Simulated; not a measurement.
**Os(0001) / 3 × (3 Re(0001), 3 Os(0001)) / Os(0001): do interface resistances add?**

Do coherent reflections add up in Os(0001) / 3 × (3 Re(0001), 3 Os(0001)) / Os(0001)?

Method: plane-wave DFT, PBE, PAW files; ballistic transport by layer matching (Landauer), zero bias.

This is a report of a sequence of runs, with most program output left out.

### 1. Starting point

The cell holds 24 atoms: 15 Os and 9 Re. Cell: a = 2.734 Å, b = 2.734 Å, c = 52.853 Å, α = 90.0°, β = 90.0°, γ = 120.0°. It derives from Os and Re. Regions: lead, 9 atoms (9 Os); films, 15 atoms (9 Re and 6 Os). The structure is stacked along c, and the current runs across the ab planes.

### 2. With 3 films

The film is laid into the lead at the lead's in-plane lattice, and the cell closes on the lead's own image. The mesh across the current, 30×30, is finer than the density's, because channels open and close sharply across the zone. Energies from -1 to 1 eV in steps of 0.036 eV cover the slope of the Fermi function at 300 K, so the program can form a conductance.

Contents of input.yaml:

```yaml
crystal:
  lattice:
    - [2.7341, 0.0, 0.0]
    - [-1.36705, 2.3678000565, 0.0]
    - [0.0, 0.0, 52.853394342]
  atoms:
    - { symbol: Os, position: [0.3333333333, 0.6666666667, 0.0204324625] }
    - { symbol: Os, position: [0.6666666667, 0.3333333333, 0.0612973876] }
    - { symbol: Os, position: [0.3333333333, 0.6666666667, 0.1021623127] }
    - { symbol: Os, position: [0.6666666667, 0.3333333333, 0.1430272378] }
    - { symbol: Re, position: [0.3333333333, 0.6666666667, 0.1849611516] }
    - { symbol: Re, position: [0.6666666667, 0.3333333333, 0.2279640543] }
    - { symbol: Re, position: [0.3333333333, 0.6666666667, 0.2709669569] }
    - { symbol: Os, position: [0.6666666667, 0.3333333333, 0.3129008708] }
    - { symbol: Os, position: [0.3333333333, 0.6666666667, 0.3537657959] }
    - { symbol: Os, position: [0.6666666667, 0.3333333333, 0.394630721] }
    - { symbol: Re, position: [0.3333333333, 0.6666666667, 0.4365646348] }
    - { symbol: Re, position: [0.6666666667, 0.3333333333, 0.4795675375] }
    - { symbol: Re, position: [0.3333333333, 0.6666666667, 0.5225704401] }
    - { symbol: Os, position: [0.6666666667, 0.3333333333, 0.564504354] }
    - { symbol: Os, position: [0.3333333333, 0.6666666667, 0.605369279] }
    - { symbol: Os, position: [0.6666666667, 0.3333333333, 0.6462342041] }
    - { symbol: Re, position: [0.3333333333, 0.6666666667, 0.688168118] }
    - { symbol: Re, position: [0.6666666667, 0.3333333333, 0.7311710206] }
    - { symbol: Re, position: [0.3333333333, 0.6666666667, 0.7741739233] }
    - { symbol: Os, position: [0.6666666667, 0.3333333333, 0.8161078371] }
    - { symbol: Os, position: [0.3333333333, 0.6666666667, 0.8569727622] }
    - { symbol: Os, position: [0.6666666667, 0.3333333333, 0.8978376873] }
    - { symbol: Os, position: [0.3333333333, 0.6666666667, 0.9387026124] }
    - { symbol: Os, position: [0.6666666667, 0.3333333333, 0.9795675375] }
kpoints:
  mp_grid: { grid: [16, 16, 1] }
hamiltonian:
  xc: pbe
scf:
  occupations: { method: fermi_dirac, width: 0.1 }
output:
  transmission: { leads: [[0, 2]], kmesh: [30, 30], e_range: [-1.0, 1.0], de: 0.036 }
  write_potential: true
  write_density: true
  volumetric_format: npy
  elf: true
```

The run is started by

```console
$ dft run input.yaml --threads 4 --pin off --max-ram 8192MiB --backend cpu --events-out ev --progress --plain --runs-dir out
```

The job ended after 4.6 min (4 threads of Arm Neoverse V1, shared host; peak memory 2.7 GiB).

This step gave:

* free energy: -268581.4097 eV
* energy at zero smearing: -268581.1450 eV
* Fermi energy: 25.26 eV
* cell area: 6.474 Å²
* step of the lead's potential: 26.1 meV
* ballistic conductance of the lead: 1.44e15 S/m²
* estimated errors of the lead's conductance: 0, 3.2, 0 % (band edges, k-mesh, distance from neutral)
* lead conductance per cell: 1.202 G₀
* conductance of the junction: 8.50e14 S/m²
* junction conductance per cell: 0.7105 G₀
* estimated errors of the junction's conductance: 0.1, 42.7, 5.5, 97.8, 0.6 % (energy step, band edges, k-mesh, leads' steps, distance from neutral)
* area resistance that the stack adds (contact term taken off, spin by spin): 0.4810 fΩ m²

Per spin. The transmission, zone mean by energy, zero at the Fermi level:

energy (eV), transmission, zone mean and a bar from the least value:
```
   -1.000      0.559 #
   -0.892      0.646 ############
   -0.820      0.664 ##############
   -0.712      0.699 ##################
   -0.640      0.717 ####################
   -0.532      0.769 ###########################
   -0.424      0.702 ##################
   -0.352      0.735 #######################
   -0.244      0.739 #######################
   -0.136      0.694 ##################
   -0.064      0.659 #############
    0.008      0.728 ######################
    0.044      0.755 #########################
    0.116      0.789 #############################
    0.152      0.796 ##############################
    0.224      0.753 #########################
    0.332      0.764 ##########################
    0.404      0.756 #########################
    0.512      0.698 ##################
    0.620      0.683 ################
    0.692      0.645 ############
    0.800      0.597 ######
    0.872      0.600 ######
    0.980      0.551
```

Per spin. Table of open channels, zone mean, lead by energy, zero at the Fermi level:

energy (eV), open channels, zone mean, lead and a bar from the least value:
```
   -1.000       1.36 ############################
   -0.964       1.34 #########################
   -0.892       1.34 #########################
   -0.856       1.28 ###################
   -0.784       1.28 ###################
   -0.748       1.30 #####################
   -0.676       1.38 ##############################
   -0.640       1.32 #######################
   -0.568       1.32 #######################
   -0.532       1.29 ####################
   -0.460       1.30 ####################
   -0.424       1.31 ######################
   -0.352       1.24 ##############
   -0.316       1.20 #########
   -0.244       1.26 ###############
   -0.208       1.22 ###########
   -0.136       1.21 ##########
   -0.100       1.20 ########
   -0.028       1.21 ##########
    0.008       1.22 ###########
    0.080       1.19 ########
    0.116       1.15 ###
    0.188       1.27 ##################
    0.224       1.23 #############
    0.296       1.15 ###
    0.332       1.15 ###
    0.404       1.14 ##
    0.440       1.13 
    0.512       1.15 ###
    0.548       1.25 ###############
    0.620       1.27 #################
    0.656       1.27 ##################
    0.728       1.26 ################
    0.764       1.25 ###############
    0.836       1.21 ##########
    0.872       1.19 ########
    0.944       1.23 #############
    0.980       1.31 #######################
```

Transmission over k1 and k2. At 0.0080 eV from the Fermi level.

Values, 12 rows by 16 columns, each cell a mean:
```
1.48 1.05 0.95 0.81 0.36 0.45 0.88 0.96 1.60 0.87 0.85 0.93 0.99 0.99 0.86 0.84
0.92 0.95 0.99 0.70 0.06 0.15 0.26 0.79 0.96 0.96 0.90 0.97 1.00 1.00 0.99 0.94
0.96 0.41 0.38 0.52 0.54 0.09 0.12 0.51 0.67 0.41 0.39 0.75 0.97 1.00 1.00 0.99
0.97 0.06 0.11 0.13 0.49 0.98 0.89 0.88 1.05 0.13 0.17 0.04 0.55 0.99 0.86 0.90
0.88 0.80 0.28 0.07 0.43 1.04 0.72 0.40 0.78 0.84 0.33 0.19 0.19 0.95 0.90 0.89
1.87 1.04 0.91 0.55 0.65 1.25 0.51 0.01 0.02 0.41 1.05 0.81 0.65 0.85 0.94 1.58
1.38 0.93 0.96 0.80 0.37 0.41 0.95 0.41 0.05 0.08 0.92 0.73 0.42 0.45 0.88 0.96
0.92 0.77 0.90 0.71 0.06 0.12 0.29 0.86 1.07 0.86 1.26 0.78 0.14 0.17 0.13 0.79
0.98 0.99 1.00 0.99 0.57 0.11 0.13 0.42 0.86 0.46 0.48 0.69 0.50 0.24 0.00 0.48
0.99 1.00 1.00 1.00 0.99 0.86 0.76 0.88 0.74 0.08 0.17 0.23 0.46 0.72 0.76 0.89
0.88 0.83 0.98 1.00 0.99 0.81 0.90 0.92 0.99 0.80 0.18 0.00 0.18 0.96 0.95 0.97
1.77 0.88 0.92 0.99 0.98 0.91 0.90 1.42 1.91 0.93 0.87 0.77 0.80 0.97 0.89 1.58
```
Columns: k1 (b1) from -0.5 to 0.467; rows upwards: k2 (b2) from -0.5 to 0.467.

Open channels over k1 and k2. At 0.0080 eV from the Fermi level.

Ten even steps from '0' (0.00) to '9' (3.00), each cell a mean:
```
899333324223338993333333333333
366333300001333663333333333333
333333300000033333333333333333
333333313333313333333333333333
331111355555555531111333333333
350002366666666663200053333333
330003366666666666431001333333
332003366666666666653200333333
333302366666666666666330333333
663331366666666666666641333366
998333366666666666666665333399
888333325666666666666666323338
333333303466666666666666311333
333333300336666666666666330033
333333310023566666666666330003
333333333001346666666666330005
333333333200003666666666300003
333333333333333331333331333333
333333333333333332111110333333
333333333333334433300000333344
633333333333339963331131333399
983333333333339993333343333359
```
Columns: k1 (b1) from -0.5 to 0.467; rows upwards: k2 (b2) from -0.5 to 0.467.

ELF in the ca plane at fractional y = 0.333, with atoms of Os and Re within 0.2 Å of it. It is the smooth field of the valence electrons, not physical close to the nuclei.

Values, 5 rows by 16 columns, each cell a mean:
```
0.29 0.33 0.57 0.42 0.31 0.32 0.47 0.52 0.35 0.30 0.35 0.63 0.37 0.32 0.34 0.47
0.33 0.33 0.55 0.48 0.34 0.33 0.51 0.53 0.37 0.38 0.40 0.59 0.45 0.40 0.39 0.51
0.30 0.33 0.56 0.42 0.32 0.33 0.46 0.51 0.34 0.31 0.35 0.61 0.37 0.32 0.34 0.46
0.39 0.30 0.33 0.32 0.35 0.33 0.32 0.33 0.29 0.37 0.31 0.32 0.33 0.34 0.30 0.33
0.38 0.30 0.32 0.32 0.34 0.32 0.32 0.33 0.29 0.36 0.31 0.32 0.32 0.33 0.29 0.33
```
Columns run along c (16.0 Å, from fractional 0.01 to 0.32 of the cell), rows up along a (2.7 Å). Atoms in or near the plane, at fractional coordinates: Os at (0.06, 0.67), Os at (0.14, 0.67), Re at (0.23, 0.67), Os at (0.31, 0.67).

Valence density in the ca plane at fractional y = 0.333, with atoms of Os and Re within 0.2 Å of it. It is the smooth field of the valence electrons, not physical close to the nuclei.

Ten even steps from '0' (0.3 e/Å³) to '9' (7.9 e/Å³), each cell a mean:
```
00000034310000000034300000000023310000000013
00000279720000000279720000000157730000000038
00000289830000000389830000000168840000000049
00000168620000000268620000000147730000000037
00000013200000000022100000000012200000000002
01100000000011100000000001100000000001100000
12100000000012100000000011100000000001100000
01000000000001000000000001000000000001100000
```
Columns run along c (16.0 Å, from fractional 0.01 to 0.32 of the cell), rows up along a (2.7 Å). Atoms in or near the plane, at fractional coordinates: Os at (0.06, 0.67), Os at (0.14, 0.67), Re at (0.23, 0.67), Os at (0.31, 0.67).

Electrostatic potential energy in the ca plane at fractional y = 0.333, with atoms of Os and Re within 0.2 Å of it. With pseudopotentials it is smooth inside the atoms' cores, unlike the true potential.

Values in eV, 5 rows by 16 columns, each cell a mean:
```
 19  20 -17   3  21  21  -4 -11  22  20  16 -26   9  21  22  -4
 24  17 -32  -8  24  24 -18 -26  22  25   9 -38  -1  25  24 -17
 18  19 -16   4  20  21  -3 -10  21  19  16 -24  10  20  21  -3
  2  19  16  21   7  12  20  18  17   2  23  15  23   5  13  20
  2  19  16  21   7  12  20  18  17   2  23  16  23   6  13  20
```
Columns run along c (16.0 Å, from fractional 0.01 to 0.32 of the cell; values clipped at the 3rd and 97th percentile), rows up along a (2.7 Å). Atoms in or near the plane, at fractional coordinates: Os at (0.06, 0.67), Os at (0.14, 0.67), Re at (0.23, 0.67), Os at (0.31, 0.67).

The lead's potential steps by 26 meV from period to period, which the log calls too much for a lead. The program estimates the junction's conductance to 5.5 % from the k-mesh, 0.6 % from the leads' distance from neutral and 98 % from their steps; more lead layers would test the latter.

By hand: 1/G − 1/G_lead = 1/0.8504 − 1/1.439 = 0.481 fΩ m² with G in 10¹⁵ S/m².

### 3. With 4 films, bilayers 4

The stack now holds 4 films; the k-mesh follows the cell, and the energies span -0.27 to 0.27 eV.

System of this step: Os(0001) / 4 × (3 Re(0001), 3 Os(0001)) / Os(0001). The cell holds 30 atoms: 18 Os and 12 Re. Cell: a = 2.734 Å, b = 2.734 Å, c = 66.151 Å, α = 90.0°, β = 90.0°, γ = 120.0°. It derives from Os and Re. Regions: lead, 9 atoms (9 Os); films, 21 atoms (12 Re and 9 Os). The structure is stacked along c, and the current runs across the ab planes.

Contents of input.yaml:

```yaml
crystal:
  lattice:
    - [2.7341, 0.0, 0.0]
    - [-1.36705, 2.3678000565, 0.0]
    - [0.0, 0.0, 66.151492456]
  atoms:
    - { symbol: Os, position: [0.3333333333, 0.6666666667, 0.0163250285] }
    - { symbol: Os, position: [0.6666666667, 0.3333333333, 0.0489750855] }
    - { symbol: Os, position: [0.3333333333, 0.6666666667, 0.0816251425] }
    - { symbol: Os, position: [0.6666666667, 0.3333333333, 0.1142751995] }
    - { symbol: Re, position: [0.3333333333, 0.6666666667, 0.1477793519] }
    - { symbol: Re, position: [0.6666666667, 0.3333333333, 0.1821375998] }
    - { symbol: Re, position: [0.3333333333, 0.6666666667, 0.2164958476] }
    - { symbol: Os, position: [0.6666666667, 0.3333333333, 0.25] }
[... 18 atom lines left out ...]
    - { symbol: Os, position: [0.3333333333, 0.6666666667, 0.8857248005] }
    - { symbol: Os, position: [0.6666666667, 0.3333333333, 0.9183748575] }
    - { symbol: Os, position: [0.3333333333, 0.6666666667, 0.9510249145] }
    - { symbol: Os, position: [0.6666666667, 0.3333333333, 0.9836749715] }
kpoints:
  mp_grid: { grid: [16, 16, 1] }
hamiltonian:
  xc: pbe
scf:
  occupations: { method: fermi_dirac, width: 0.1 }
output:
  transmission:
    leads: [[0, 2]]
    kmesh: [30, 30]
    e_range: [-0.27, 0.27]
    de: 0.036
  write_potential: true
  write_density: true
  volumetric_format: npy
```

It took 4.8 min on 4 threads; peak memory 4.1 GiB.

Numbers from this step:

- free energy: -335339.4445 eV
- energy at zero smearing: -335339.1094 eV
- Fermi energy: 25.21 eV
- step of the lead's potential: 26.2 meV
- estimated errors of the lead's conductance: 0, 3.2, 0.1 % (band edges, k-mesh, distance from neutral)
- lead conductance per cell: 1.203 G₀
- conductance of the junction: 8.32e14 S/m²
- junction conductance per cell: 0.6949 G₀
- estimated errors of the junction's conductance: 0.2, 0.1, 5.7, 21.8, 0.8 % (energy step, band edges, k-mesh, leads' steps, distance from neutral)
- area resistance that the stack adds (contact term taken off, spin by spin): 0.5075 fΩ m²

Per spin. The transmission, zone mean by energy, zero at the Fermi level:

| energy (eV) | transmission, zone mean |
| --- | --- |
| -0.270 | 0.726 |
| -0.234 | 0.685 |
| -0.198 | 0.690 |
| -0.162 | 0.685 |
| -0.126 | 0.649 |
| -0.090 | 0.671 |
| -0.054 | 0.659 |
| -0.018 | 0.663 |
| 0.018 | 0.716 |
| 0.054 | 0.735 |
| 0.090 | 0.754 |
| 0.126 | 0.738 |
| 0.162 | 0.773 |
| 0.198 | 0.775 |
| 0.234 | 0.746 |
| 0.270 | 0.777 |

The conductance of the junction is 8.3e14 S/m², 2.2 % under the 8.5e14 S/m² of the last finished run, within the error estimates, leads' steps apart, of 43 and 5.7 %.

(Continued in part 2 of 2.)

[Logs are printed without paths, hosts, clocks, repeated set-up lines and the standing remarks that a program may print on its own settings, such as how far it seeks lower states.]

[Hosts, paths, dates, database ids (printed as entryN), source tags and the programs' standing remarks are cut or masked in the printed files.]
